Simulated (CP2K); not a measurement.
# Core excitations of malonaldehyde enol, part 2 of 2

Wanted: line positions and strengths at the O K edge of malonaldehyde enol.

CP2K 2026.2; core excitations of malonaldehyde enol by linear-response TDDFT with core-valence separation.

So far. Step 2 (Geometry): The optimisation converged. Bond lengths (Å): O1–C2 1.233, C2–C3 1.456, C3–C4 1.352, C4–O5 1.363, O–H 0.972, C–H 1.089 to 1.113. Step 4 (GW2X correction, O K edge): Against PBEh(45%) in aug-cc-pVDZ, the leading lines move by +4.67 eV (O1, to 530.69) and +5.29 eV (O5, to 535.77).

**5. Another basis, O K edge**

Level of this step: core excitations by linear-response TDDFT with core-valence separation, all-electron GAPW, PBEh(45%) (CP2K).

Changed: basis from aug-cc-pVDZ to aug-pc-1.

The input, run.inp:

```
&GLOBAL
  PROJECT mol
  RUN_TYPE ENERGY
  PRINT_LEVEL LOW
  PREFERRED_DIAG_LIBRARY SCALAPACK
&END GLOBAL
&FORCE_EVAL
  &DFT
    BASIS_SET_FILE_NAME EMSL_BASIS_SETS
    POTENTIAL_FILE_NAME POTENTIAL
    AUTO_BASIS RI_XAS MEDIUM
    CHARGE 0
    &MGRID
      CUTOFF 300
      REL_CUTOFF 50
      NGRIDS 5
    &END MGRID
    &QS
      METHOD GAPW
    &END QS
    &POISSON
      PERIODIC NONE
      PSOLVER WAVELET
    &END POISSON
    &SCF
      SCF_GUESS ATOMIC
      EPS_SCF 1.0E-07
      MAX_SCF 60
    &END SCF
    &XC
      &XC_FUNCTIONAL
        &HYB_GGA_XC_PBEH
          _BETA 0.45
        &END HYB_GGA_XC_PBEH
      &END XC_FUNCTIONAL
      &HF
        FRACTION 0.45
        &MEMORY
          MAX_MEMORY 3600
        &END MEMORY
      &END HF
    &END XC
    &XAS_TDP
      &DONOR_STATES
        DEFINE_EXCITED BY_INDEX
        ATOM_LIST 1 5
        STATE_TYPES 1s 1s
        N_SEARCH 5
        LOCALIZE
      &END DONOR_STATES
      TAMM_DANCOFF T
      N_EXCITED 30
      GRID O 150 200
      &KERNEL
        RI_REGION 3
        &XC_FUNCTIONAL
          &HYB_GGA_XC_PBEH
            _BETA 0.45
          &END HYB_GGA_XC_PBEH
        &END XC_FUNCTIONAL
        &EXACT_EXCHANGE
          FRACTION 0.45
        &END EXACT_EXCHANGE
      &END KERNEL
    &END XAS_TDP
    &LOCALIZE
    &END LOCALIZE
  &END DFT
  &SUBSYS
    &CELL
      ABC 13 13 13
      PERIODIC NONE
    &END CELL
    &TOPOLOGY
      &CENTER_COORDINATES
      &END CENTER_COORDINATES
    &END TOPOLOGY
    &COORD
      O     2.532887   -0.661593   -0.471126
      C     1.479396   -0.263656    0.031174
      C     0.194867   -0.308037   -0.653930
      C    -0.964111    0.133057   -0.115080
      O    -1.029440    0.675285    1.133709
      H     1.474461    0.157895    1.061598
      H     0.169950   -0.724001   -1.659637
      H    -1.908594    0.077109   -0.661871
      H    -1.949417    0.913943    1.335163
    &END COORD
    &KIND O
      BASIS_SET aug-pc-1
      POTENTIAL ALL
    &END KIND
    &KIND C
      BASIS_SET aug-pc-1
      POTENTIAL ALL
    &END KIND
    &KIND H
      BASIS_SET aug-pc-1
      POTENTIAL ALL
    &END KIND
  &END SUBSYS
&END FORCE_EVAL
```

The run is started by

```sh
$ OMP_NUM_THREADS=2 cp2k.psmp -i run.inp -o run.out
```

Numbers of over 12 decimals in the logs are rounded to 6 here.

The program printed:

```text
 [... SCF ...]
 Total energy:                                              -266.806357
 [...]
  # Start of calculations for donor state of type 1s for atom   1 of kind O
    The following localized MO(s) have been associated with the donor state(s)
    based on the overlap with the components of a minimal STO basis:
                                             Spin   MO index     overlap(sum)
                                                1          2          0.99499
[...]
Mulliken population analysis retricted to the associated MO(s) yields:
                                                  Spin  MO index     charge
                                                     1         1      0.996
    Calculations done:
    First singlet XAS excitation energy (eV):                529.898850
  !===========================================================================!
  !     End of TDDFPT driven X-rays absorption spectroscopy calculations      !
  !===========================================================================!
 ENERGY| Total FORCE_EVAL ( QS ) energy [hartree]           -266.806357
```

Run time: 46 s. Hardware: 2 threads of Arm Neoverse V2, shared host; peak memory 1.5 GiB; 81 s of CPU time.

Against PBEh(45%) in aug-cc-pVDZ, the leading lines move by -0.56 eV (O1, to 525.46) and -0.58 eV (O5, to 529.90).

```
                  atom  energy (eV)  states  strength, one atom
      O1 (bonded to C)       525.46       1              0.0439
                             531.55       1              0.0017
                             532.53       1              0.0021
                             533.17       1              0.0018
O5 (bonded to C and H)       529.90       1              0.0127
                             530.38       1              0.0181
                             532.84       1              0.0069
                             533.18       1              0.0065
```

**6. Full TDDFT, O K edge**

Changed: the Tamm–Dancoff approximation dropped. The orbitals of the earlier run with this functional and basis are copied in, so most of the SCF is skipped.

The input, run.inp:

```
&GLOBAL
  PROJECT mol
  RUN_TYPE ENERGY
  PRINT_LEVEL LOW
  PREFERRED_DIAG_LIBRARY SCALAPACK
&END GLOBAL
&FORCE_EVAL
  &DFT
    BASIS_SET_FILE_NAME EMSL_BASIS_SETS
    POTENTIAL_FILE_NAME POTENTIAL
    AUTO_BASIS RI_XAS MEDIUM
    CHARGE 0
    &MGRID
      CUTOFF 300
      REL_CUTOFF 50
      NGRIDS 5
    &END MGRID
    &QS
      METHOD GAPW
    &END QS
    &POISSON
      PERIODIC NONE
      PSOLVER WAVELET
    &END POISSON
    &SCF
      SCF_GUESS RESTART
      EPS_SCF 1.0E-07
      MAX_SCF 60
    &END SCF
    &XC
      &XC_FUNCTIONAL
        &HYB_GGA_XC_PBEH
          _BETA 0.45
        &END HYB_GGA_XC_PBEH
      &END XC_FUNCTIONAL
      &HF
        FRACTION 0.45
        &MEMORY
          MAX_MEMORY 3600
        &END MEMORY
      &END HF
    &END XC
    &XAS_TDP
      &DONOR_STATES
        DEFINE_EXCITED BY_INDEX
        ATOM_LIST 1 5
        STATE_TYPES 1s 1s
        N_SEARCH 5
        LOCALIZE
      &END DONOR_STATES
      TAMM_DANCOFF F
      N_EXCITED 30
      GRID O 150 200
      &KERNEL
        RI_REGION 3
        &XC_FUNCTIONAL
          &HYB_GGA_XC_PBEH
            _BETA 0.45
          &END HYB_GGA_XC_PBEH
        &END XC_FUNCTIONAL
        &EXACT_EXCHANGE
          FRACTION 0.45
        &END EXACT_EXCHANGE
      &END KERNEL
    &END XAS_TDP
    &LOCALIZE
    &END LOCALIZE
  &END DFT
  &SUBSYS
    &CELL
      ABC 13 13 13
      PERIODIC NONE
    &END CELL
    &TOPOLOGY
      &CENTER_COORDINATES
      &END CENTER_COORDINATES
    &END TOPOLOGY
    &COORD
      O     2.532887   -0.661593   -0.471126
      C     1.479396   -0.263656    0.031174
      C     0.194867   -0.308037   -0.653930
      C    -0.964111    0.133057   -0.115080
      O    -1.029440    0.675285    1.133709
      H     1.474461    0.157895    1.061598
      H     0.169950   -0.724001   -1.659637
      H    -1.908594    0.077109   -0.661871
      H    -1.949417    0.913943    1.335163
    &END COORD
    &KIND O
      BASIS_SET aug-cc-pVDZ
      POTENTIAL ALL
    &END KIND
    &KIND C
      BASIS_SET aug-cc-pVDZ
      POTENTIAL ALL
    &END KIND
    &KIND H
      BASIS_SET aug-cc-pVDZ
      POTENTIAL ALL
    &END KIND
  &END SUBSYS
&END FORCE_EVAL
```

The program printed:

```text
 [... SCF ...]
 Total energy:                                              -266.884805
 [...]
  # Start of calculations for donor state of type 1s for atom   1 of kind O
    The following localized MO(s) have been associated with the donor state(s)
    based on the overlap with the components of a minimal STO basis:
                                             Spin   MO index     overlap(sum)
                                                1          2          0.99627
[...]
Mulliken population analysis retricted to the associated MO(s) yields:
                                                  Spin  MO index     charge
                                                     1         1      0.997
    Calculations done:
    First singlet XAS excitation energy (eV):                530.476824
  !===========================================================================!
  !     End of TDDFPT driven X-rays absorption spectroscopy calculations      !
  !===========================================================================!
 ENERGY| Total FORCE_EVAL ( QS ) energy [hartree]           -266.884805
```

Elapsed: 14 s, on 2 threads; peak memory 1.5 GiB; 25 s of CPU time.

Against PBEh(45%) in aug-cc-pVDZ, the leading lines stay where they were.

**7. The O K edge level by level**

```
           level  exact exchange (%)  O1 (eV)  O5 (eV)
       PBEh(45%)                  45   526.02   530.48
PBEh(45%) + GW2X                  45   530.69   535.77
```

Leading lines.

**8. Summary of results**

```yaml
o_1s_ionisation_energy_pbeh_45_gw2x: O1 537.33 and O5 540.24 eV
o_k_edge_leading_lines_pbeh_45_gw2x: O1 530.69 eV and O5 535.77 eV
```

In words: At PBEh(45%) + GW2X the leading lines run from O1 (bonded to C) to O5 (bonded to C and H) over 5.08 eV. Lines are vertical, at one geometry, with no vibrational structure. GW2X ionisation energies and lines can be off by 1 to 2 eV either way, and a good line position may hide errors that cancel. These values hold no scalar relativity, about 0.4 eV for O 1s. Rydberg lines, and the discretised continuum above threshold, depend on the basis and the box.

[Banner, clock and machine lines of the logs are left out without a mark of their own.]

[Logs are printed without paths, hosts, clocks, repeated set-up lines and the standing remarks that a program may print on its own settings, such as how far it seeks lower states.]

[Hosts, paths, dates, database ids (printed as entryN), source tags and the programs' standing remarks are cut or masked in the printed files.]
